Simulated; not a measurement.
# 1T-BiTeBr monolayer in a perpendicular field, part 2 of 3

Wanted: the out-of-plane response of the 1T-BiTeBr monolayer. A positive field points along +c.

Plane-wave DFT, LDA, built-in PAW (the session's first sound run).

So far. Step 2 (Relaxing the slab): The lattice constant a goes from 4.296 to 4.211 Å.

## (3) Single point, field 0

A sawtooth potential applies the field, turning back in the middle of the vacuum. With the dipole correction the typed value is the field outside the slab. The induced dipole is small, so the SCF threshold is tight.

The cell differs from the one that the last finished run ended in (c 37.211 → 21.536 Å).

The input, input.yaml:

```yaml
crystal:
  lattice:
    - [4.2112082517, 0.0, 0.0]
    - [-2.1056041258, 3.6470133266, 0.0]
    - [0.0, 0.0, 21.5359565459]
  atoms:
    - { symbol: Br, position: [0.6666666667, 0.3333333333, 0.4179057466] }
    - { symbol: Bi, position: [0.0, 0.0, 0.5009126098] }
    - { symbol: Te, position: [0.3333333333, 0.6666666667, 0.5820942534] }
kpoints:
  mp_grid: { grid: [12, 12, 1] }
  band_path:
    path: [[0, 0, 0], [0.5, 0, 0], [0.33333333, 0.33333333, 0], [0, 0, 0]]
    npoints: 16
hamiltonian:
  xc: lda
scf:
  occupations: { method: fermi_dirac, width: 0.02585 }
  convergence: { dr2_threshold: 1.0e-10 }
efield:
  axis: 3
  dipole_correction: true
  ramp_position: 0.97
  ramp_width: 0.06
  amplitude: 0
output:
  dos: { projected: true, e_range: [-6, 5] }
  bader: true
  write_potential: true
  write_density: true
  volumetric_format: npy
  elf: true
```

Started as:

```console
dft run input.yaml --threads 4 --pin off --max-ram 6144MiB --backend cpu --events-out ev --progress --plain --runs-dir out
```

Numbers of over 12 decimals in the logs are rounded to 6 here.

What it wrote:

```text
[...]
Crystal: 3 atoms, lattice volume = 330.756 Å³
Basis set: ecut = 420 eV, 6413 PW (Γ)
Bands: 23, of which v1, the nominal top of the filled ones, is band 19 counted from 1 (18 counted from 0)
Symmetry: 6 space group operations
[...]
k-points: 19 of 144 (time reversal used)
[...]
SCF iter   1: F=—  HF=-21608.090369 eV  |F-HF|=—  |Δ(HF+E_count)|=         —  Δρ=2.62e-3  dr2=1.21e-1  ethr=1.77e-3  p=0.108 e·Å  D=5.93e-2 V/Å  ΔV_dip=-1.28 eV  dr2_dipole=3.94e-2  V_vac-E_F(+/−)=4.84/6.11 eV  ⟨swp⟩=10.9  Hψ=2795  notcnv=0
efield: sawtooth ramp at fractional position 0.9700 (set: `efield.ramp_position`, or a place that a band, a saddle search or an elastic batch's reference lends), width 0.0600; the density the first Hamiltonian is built on has a dipole p = 0.108 e·Å; the dipole correction subtracts the counter field D = 5.93e-2 V/Å, which shifts the + side's vacuum level by -1.28 eV against the − side's; the planar-averaged density in the ramp window peaks in size at 5.0e-6 e/Å³
[...]
SCF iter   2: F=—  HF=-21608.133491 eV  |F-HF|=—  |Δ(HF+E_count)|=   4.31e-2  Δρ=4.03e-3  dr2=5.34e-1  ethr=3.17e-4  p=0.007 e·Å  D=3.73e-3 V/Å  ΔV_dip=-0.08 eV  dr2_dipole=1.35e-1  V_vac-E_F(+/−)=5.38/5.46 eV  ⟨swp⟩=3.8  Hψ=919  notcnv=0  recentre
[...]
SCF iter  10: F=-21608.076141 eV  HF=-21608.076141 eV  |F-HF|=2.18e-11  |Δ(HF+E_count)|=  1.13e-10  Δρ=1.05e-7  dr2=3.44e-11  ethr=1.00e-12  p=0.058 e·Å  D=3.18e-2 V/Å  ΔV_dip=-0.69 eV  dr2_dipole=1.54e-12  V_vac-E_F(+/−)=5.07/5.76 eV  ⟨swp⟩=2.3  Hψ=1447  notcnv=0
SCF 1 converged in 10 iterations: F = -21608.076141 eV  dr2 = 3.44e-11
[...]
NSCF: frozen V_eff on 49 k-points
efield: sawtooth ramp at fractional position 0.9700 (kept from the solve that this one continues, or follows in the run), width 0.0600; the density the first Hamiltonian is built on has a dipole p = 0.058 e·Å; the dipole correction subtracts the counter field D = 3.18e-2 V/Å, which shifts the + side's vacuum level by -0.69 eV against the − side's; the planar-averaged density in the ramp window peaks in size at 3.2e-6 e/Å³
[...]
SCF converged after 10 iterations
Free energy (F): -21608.076141 eV
[...]
Internal energy: -21608.076141 eV  (E = F + TS)
E sigma→0 (E₀):  -21608.076141 eV
Fermi energy:    -1.647189 eV
Dipole field:    D = 0.031833 V/Å  (p = 0.058187 e·Å, saw-weighted, corrected)
Work function:   Φ+ = 5.0706 eV   Φ− = 5.7561 eV
Levels:          The Fermi level and band energies are counted from a zero that moves with the ramp; work functions are not
[...]
--- Band table (eV; the first three rows and the last of 19) ---
  k-point 0: bands = [... 15 lower, -4.1426, -2.9391, -2.6532, -2.6532, -0.8650, 0.1725, 0.1725, 2.8830]
  k-point 1: bands = [... 15 lower, -4.2175, -3.2392, -2.7171, -2.5941, -0.4727, 0.1394, 0.2943, 2.9835]
  k-point 2: bands = [... 15 lower, -4.4116, -3.6624, -2.8647, -2.5188, -0.3234, 0.5725, 0.6698, 3.1768]
  k-point 18: bands = [... 15 lower, -5.7896, -3.9185, -3.5456, -2.9679, 0.4917, 1.3675, 1.6401, 4.6970]
--- Bader charges: 3 sites ---
  site symbol  charge [e]  shift [e]
     0     Br     -0.5024     0.0000
     1     Bi      0.9045     0.0000
     2     Te     -0.4021     0.0000
  estimated error of the sums over rays = 4.3e-4 e
```

The job ended after 9.1 s (4 threads of Intel Xeon Platinum 8488C (Sapphire Rapids), shared host; peak memory 0.73 GiB; 35 s of CPU time).

This step gave:

```yaml
gap_on_the_k_mesh: 1.628 eV
dipole_along_the_normal: 0.05819 e·Å
gap_along_the_path: 1.612 eV
smallest_direct_gap_along_the_path: 1.788 eV
step_between_the_vacuum_levels: -0.6856 eV
ionisation_energy_upper_face: 5.900 eV
electron_affinity_upper_face: 4.288 eV
ionisation_energy_lower_face: 6.586 eV
gap_the_smaller_of_path_and_mesh: 1.612 eV
```

Running mean over a fixed 2.5 Å (it still follows the layers) of the planar mean; the ramp of the sawtooth is left out. Table of electron's electrostatic potential energy less the Fermi level by z:

```csv
z (Å),electron's electrostatic potential energy less the Fermi level (eV)
3.0,5.76
3.5,5.76
4.0,5.76
4.5,5.76
5.0,5.76
5.5,5.75
6.0,5.74
6.5,5.66
7.0,5.30
7.5,3.81
8.0,1.51
8.5,-0.276
9.0,-1.94
9.5,-4.70
10.0,-6.53
10.5,-6.35
11.0,-6.06
11.5,-5.35
12.0,-3.56
12.5,-1.06
13.0,0.841
13.5,2.30
14.0,3.12
14.5,4.15
15.0,4.84
15.5,5.01
16.0,5.06
16.5,5.07
17.0,5.07
17.5,5.07
18.0,5.07
18.5,5.07
```

The density of states has structure finer than the step of the table below, so its rows give means over 0.25 eV, whole bins alone (the curve runs from -6 to 2.77 eV). Peaks (eV: height): -2.280: 8.86, -2.170: 7.03, -2.090: 13.1, -1.290: 8.32, -0.870: 7.33, 2.160: 12.2, 2.570: 12.1.

Table of density of states by energy, zero at the Fermi level of the run, which the smearing sets inside the gap; means over each step:

```csv
energy (eV),density of states (states/eV a cell)
-5.25,0
-5.00,0.286
-4.75,2.17
-4.50,2.34
-4.25,1.98
-4.00,2.37
-3.75,3.12
-3.50,4.56
-3.25,2.76
-3.00,2.06
-2.75,1.86
-2.50,0.583
-2.25,4.54
-2.00,4.17
-1.75,4.66
-1.50,3.47
-1.25,4.06
-1.00,2.95
-0.75,0.549
-0.50,0
-0.25,0
0.00,0
0.25,0
0.50,0
0.75,0.00967
1.00,0.118
1.25,0.428
1.50,1.43
1.75,2.62
2.00,2.82
2.25,3.89
2.50,3.71
```

Projected DOS per atom over height of the atomic layer and energy from the Fermi level. Layers: Br Bi Te from below.

Ten even steps from '_' (0.00 states/eV) to '@' (2.30 states/eV), each cell a mean:
```
..%%++
..##--
..**::
__::..
______
______
______
______
______
::::**
++::%%
**..@@
%%__@@
--____
**....
@@==::
**==::
----..
----::
______
______
______
```
Columns: height of the atomic layer (Å) from 9 to 12.5; rows upwards: energy from the Fermi level (eV) from -5.96 to 2.77.

Electronic bands along the path, in eV, zero at the Fermi level of the run, which the smearing sets inside the gap:

```csv
point,band 16,band 17,band 18,band 19,band 20,band 21,band 22,band 23
Γ,-2.50,-1.29,-1.01,-1.01,0.78,1.82,1.82,4.53
halfway,-3.01,-2.10,-1.38,-1.10,1.44,2.49,2.82,4.89
M,-3.43,-2.18,-1.71,-1.64,1.72,2.77,2.79,4.39
halfway,-3.67,-2.19,-1.94,-1.36,2.32,2.55,3.01,4.93
K,-4.14,-2.27,-1.90,-1.32,2.14,3.01,3.29,6.34
halfway,-2.96,-2.09,-1.79,-0.92,2.00,2.22,2.93,5.05
Γ,-2.50,-1.29,-1.01,-1.01,0.78,1.82,1.82,4.53
```

The electronic bands as a text plot (rows in eV, shown from -4.9 to 4.4 only):

```
    4.2 |                    +
    3.8 |
    3.4 |                              +++++
    3.0 |           +++++      ++++++++++++++++++++++++
    2.6 |       ++++++++++++++++++ ++          ++++    +++
    2.3 |    ++++++              +++++++++++++++++++++    +++
    1.9 |++++++          ++++++++                  ++++++++++++++
    1.5 |    ++++++++++++                                 +++
    1.1 |  ++                                                ++
    0.7 |++                                                    ++
    0.3 |
   -0.1 |
   -0.5 |
   -0.9 |**********                              ****************
   -1.2 |** **********            ***************        ********
   -1.6 |  **        *************               ********   ***
   -2.0 |    ************************************  *********
   -2.4 |****                       ***************         *****
   -2.8 |**********                                 *************
   -3.2 |    *** *********                       ***     ***
   -3.6 |       *     ***************        ****     ***
   -4.0 |        ***              ***********    *****
   -4.3 |           **               **************
   -4.7 |             *****************
         Γ                   M           K                      Γ
```

Valence density in the ca plane at fractional y = 0.000, with atoms of Bi within 0.2 Å of it. It is the smooth field of the valence electrons, not physical close to the nuclei.

Ten steps, logarithmic in the rise over the least value, from '0' (0.0 e/Å³) to '9' (7.4 e/Å³), each cell a mean:
```
00000000000000012589985311000000000000000000
00000000000000012467764221100000000000000000
00000000000001112234443222110000000000000000
00000000000011222222222222210000000000000000
00000000000012232211122333211000000000000000
00000000000012332211112333221000000000000000
00000000000012222211122233211000000000000000
00000000000001122223332222110000000000000000
00000000000000112346653221100000000000000000
00000000000000012478975311000000000000000000
00000000000000012589996311000000000000000000
```
Columns run along c (16.0 Å, from fractional 0.17 to 0.91 of the cell), rows up along a (4.2 Å). Atoms in or near the plane, at fractional coordinates: Bi at (0.50, 0.00).

Electrostatic potential energy in the ca plane at fractional y = 0.000, with atoms of Bi within 0.2 Å of it. With pseudopotentials it is smooth inside the atoms' cores, unlike the true potential.

Ten even steps from '0' (-40 eV) to '9' (4 eV), each cell a mean:
```
99999999999999999999984000037899999999999999
99999999999999999999986200168999999999999999
99999999999999999999998755688999999999999999
99999999999999999999999888888889999999999999
99999999999999999999999999988888999999999999
99999999999999999999899999988888999999999999
99999999999999999999999998988888999999999999
99999999999999999999998877888899999999999999
99999999999999999999987522478999999999999999
99999999999999999999985000047999999999999999
99999999999999999999973000027899999999999999
```
Columns run along c (16.0 Å, from fractional 0.09 to 0.83 of the cell; values clipped at the 3rd and 97th percentile), rows up along a (4.2 Å). Atoms in or near the plane, at fractional coordinates: Bi at (0.50, 0.00).

ELF in the ca plane at fractional y = 0.000, with atoms of Bi within 0.2 Å of it. It is the smooth field of the valence electrons, not physical close to the nuclei.

Ten even steps from '0' (0.00) to '9' (0.77), each cell a mean:
```
00000000000000014641135321000000000000000000
00000000000000013565454322210000000000000000
00000000000123332345544555542100000000000000
00000000001357875222345778875310000000000000
00000000002479998411136788887521000000000000
00000000002579998521136778897531000000000000
00000000001468987311236788886420000000000000
00000000000245653234444677754210000000000000
00000000000011112455554444321000000000000000
00000000000000013553245321100000000000000000
00000000000000014632325310000000000000000000
```
Columns run along c (16.0 Å, from fractional 0.17 to 0.91 of the cell), rows up along a (4.2 Å). Atoms in or near the plane, at fractional coordinates: Bi at (0.50, 0.00).

The gap is 1.61 eV, with the valence edge 5.90 eV and the conduction edge 4.29 eV under the upper vacuum level. Spin-orbit coupling, left out in this run, matters for the bands of elements this heavy.

## (4) Single point, field 0.05 V/Å

Edit input.yaml of step 3 so:

```diff
@@ -24,6 +24,4 @@
   ramp_width: 0.06
-  amplitude: 0
+  amplitude: 0.05
 output:
-  dos: { projected: true, e_range: [-6, 5] }
-  bader: true
   write_potential: true
@@ -31,2 +29 @@
   volumetric_format: npy
-  elf: true
```

What it wrote:

```text
[...]
Crystal: 3 atoms, lattice volume = 330.756 Å³
Basis set: ecut = 420 eV, 6413 PW (Γ)
Bands: 23, of which v1, the nominal top of the filled ones, is band 19 counted from 1 (18 counted from 0)
Symmetry: 6 space group operations
[...]
k-points: 19 of 144 (time reversal used)
[...]
--- Band table (eV; the first three rows and the last of 19) ---
  k-point 0: bands = [... 15 lower, -4.1405, -2.9254, -2.6435, -2.6435, -0.8575, 0.1813, 0.1813, 2.9858]
  k-point 1: bands = [... 15 lower, -4.2151, -3.2272, -2.7078, -2.5845, -0.4646, 0.1484, 0.3031, 3.0923]
  k-point 2: bands = [... 15 lower, -4.4086, -3.6523, -2.8560, -2.5096, -0.3151, 0.5814, 0.6798, 3.2693]
  k-point 18: bands = [... 15 lower, -5.7843, -3.9145, -3.5364, -2.9610, 0.5013, 1.3783, 1.6506, 4.7172]
[key lines of the parts left out:]
SCF converged after 12 iterations
Free energy (F): -21608.079641 eV
Fermi energy:    -1.638827 eV
Dipole field:    D = 0.044766 V/Å  (p = 0.081826 e·Å, saw-weighted, corrected)
```

Wall time 5.6 s (4 threads); peak memory 0.69 GiB.

The dipole is 0.0818 e·Å, 0.0236 e·Å from its value without field, and the gap 1.610 eV.

## (5) Atoms held, field -0.05 V/Å

Edit input.yaml of step 4 so:

```diff
@@ -24,3 +24,3 @@
   ramp_width: 0.06
-  amplitude: 0.05
+  amplitude: -0.05
 output:
```

What it wrote:

```text
[...]
Crystal: 3 atoms, lattice volume = 330.756 Å³
Basis set: ecut = 420 eV, 6413 PW (Γ)
Bands: 23, of which v1, the nominal top of the filled ones, is band 19 counted from 1 (18 counted from 0)
Symmetry: 6 space group operations
[...]
k-points: 19 of 144 (time reversal used)
[...]
--- Band table (eV; the first three rows and the last of 19) ---
  k-point 0: bands = [... 15 lower, -4.1449, -2.9531, -2.6631, -2.6631, -0.8728, 0.1635, 0.1635, 2.7697]
  k-point 1: bands = [... 15 lower, -4.2201, -3.2514, -2.7268, -2.6040, -0.4810, 0.1300, 0.2853, 2.8668]
  k-point 2: bands = [... 15 lower, -4.4149, -3.6726, -2.8736, -2.5283, -0.3320, 0.5633, 0.6595, 3.0730]
  k-point 18: bands = [... 15 lower, -5.7951, -3.9227, -3.5551, -2.9750, 0.4817, 1.3565, 1.6293, 4.6750]
[key lines of the parts left out:]
SCF converged after 12 iterations
Free energy (F): -21608.073823 eV
Fermi energy:    -1.655797 eV
Dipole field:    D = 0.018894 V/Å  (p = 0.034536 e·Å, saw-weighted, corrected)
```

Wall time 5.8 s (4 threads); peak memory 0.7 GiB.

The dipole is 0.0345 e·Å, -0.0237 e·Å from its value without field, and the gap 1.614 eV.

## (6) Atoms held, field 0.1 V/Å

Edit input.yaml of step 5 so:

```diff
@@ -24,3 +24,3 @@
   ramp_width: 0.06
-  amplitude: -0.05
+  amplitude: 0.1
 output:
```

What it wrote:

```text
[...]
Crystal: 3 atoms, lattice volume = 330.756 Å³
Basis set: ecut = 420 eV, 6413 PW (Γ)
Bands: 23, of which v1, the nominal top of the filled ones, is band 19 counted from 1 (18 counted from 0)
Symmetry: 6 space group operations
[...]
k-points: 19 of 144 (time reversal used)
[...]
--- Band table (eV; the first three rows and the last of 19) ---
  k-point 0: bands = [... 15 lower, -4.1387, -2.9120, -2.6340, -2.6340, -0.8502, 0.1898, 0.1898, 3.0720]
  k-point 1: bands = [... 15 lower, -4.2130, -3.2155, -2.6986, -2.5750, -0.4569, 0.1572, 0.3117, 3.1927]
  k-point 2: bands = [... 15 lower, -4.4058, -3.6425, -2.8475, -2.5005, -0.3071, 0.5901, 0.6895, 3.3482]
  k-point 18: bands = [... 15 lower, -5.7792, -3.9108, -3.5274, -2.9543, 0.5107, 1.3887, 1.6608, 4.7356]
[key lines of the parts left out:]
SCF converged after 11 iterations
Free energy (F): -21608.084323 eV
Fermi energy:    -1.630695 eV
Dipole field:    D = 0.057689 V/Å  (p = 0.105448 e·Å, saw-weighted, corrected)
```

It took 5.3 s on 4 threads; peak memory 0.69 GiB; 20 s of CPU time.

The dipole is 0.105 e·Å, 0.0473 e·Å from its value without field, and the gap 1.609 eV.

## (7) Atoms held, field 0.2 V/Å

Edit input.yaml of step 6 so:

```diff
@@ -24,3 +24,3 @@
   ramp_width: 0.06
-  amplitude: 0.1
+  amplitude: 0.2
 output:
```

What it wrote:

```text
[...]
Crystal: 3 atoms, lattice volume = 330.756 Å³
Basis set: ecut = 420 eV, 6413 PW (Γ)
Bands: 23, of which v1, the nominal top of the filled ones, is band 19 counted from 1 (18 counted from 0)
Symmetry: 6 space group operations
[...]
k-points: 19 of 144 (time reversal used)
[...]
--- Band table (eV; the first three rows and the last of 19) ---
  k-point 0: bands = [... 15 lower, -4.1358, -2.8857, -2.6158, -2.6158, -0.8364, 0.2062, 0.2062, 3.0231]
  k-point 1: bands = [... 15 lower, -4.2096, -3.1928, -2.6809, -2.5568, -0.4422, 0.1740, 0.3282, 3.1390]
  k-point 2: bands = [... 15 lower, -4.4011, -3.6235, -2.8312, -2.4831, -0.2921, 0.6067, 0.7079, 3.3424]
  k-point 18: bands = [... 15 lower, -5.7699, -3.9040, -3.5100, -2.9417, 0.5288, 1.4088, 1.6806, 4.7669]
[key lines of the parts left out:]
SCF converged after 12 iterations
Free energy (F): -21608.097229 eV
Fermi energy:    -1.615126 eV
Dipole field:    D = 0.083523 V/Å  (p = 0.152670 e·Å, saw-weighted, corrected)
```

Elapsed: 5.4 s, on 4 threads; peak memory 0.69 GiB; 20 s of CPU time.

The dipole is 0.153 e·Å, 0.0945 e·Å from its value without field, and the gap 1.605 eV.

## (8) Atoms held, field 0.3 V/Å

Edit input.yaml of step 7 so:

```diff
@@ -24,4 +24,6 @@
   ramp_width: 0.06
-  amplitude: 0.2
+  amplitude: 0.3
 output:
+  dos: { projected: true, e_range: [-6, 5] }
+  bader: true
   write_potential: true
@@ -29 +31,2 @@
   volumetric_format: npy
+  elf: true
```

What it wrote:

```text
[...]
Crystal: 3 atoms, lattice volume = 330.756 Å³
Basis set: ecut = 420 eV, 6413 PW (Γ)
Bands: 23, of which v1, the nominal top of the filled ones, is band 19 counted from 1 (18 counted from 0)
Symmetry: 6 space group operations
[...]
k-points: 19 of 144 (time reversal used)
[...]
k-point 2: bands = [... 15 lower, -4.3974, -3.6055, -2.8157, -2.4665, -0.2782, 0.6225, 0.7252, 3.0487]
  k-point 18: bands = [... 15 lower, -5.7616, -3.8981, -3.4935, -2.9299, 0.5458, 1.4278, 1.6993, 4.7898]
--- Bader charges: 3 sites ---
  site symbol  charge [e]  shift [e]
     0     Br     -0.5197     0.0000
     1     Bi      0.8955     0.0000
     2     Te     -0.3759     0.0000
  estimated error of the sums over rays = 4.3e-4 e
[key lines of the parts left out:]
SCF converged after 13 iterations
Free energy (F): -21608.114856 eV
Fermi energy:    -1.600480 eV
Dipole field:    D = 0.109343 V/Å  (p = 0.199866 e·Å, saw-weighted, corrected)
```

It took 9.4 s on 4 threads; peak memory 0.73 GiB; 36 s of CPU time.

The dipole is 0.200 e·Å, 0.142 e·Å from its value without field, and the gap 1.602 eV.

(Part 2 of 3 ends here.)

[Logs are printed without paths, hosts, clocks, repeated set-up lines and the standing remarks that a program may print on its own settings, such as how far it seeks lower states.]

[Hosts, paths, dates, database ids (printed as entryN), source tags and the programs' standing remarks are cut or masked in the printed files.]

[Maps of the electrostatic potential energy from the program leave out the sawtooth potential of an applied field or a dipole correction, so their vacuum need not be flat; planar profiles and work functions include it.]
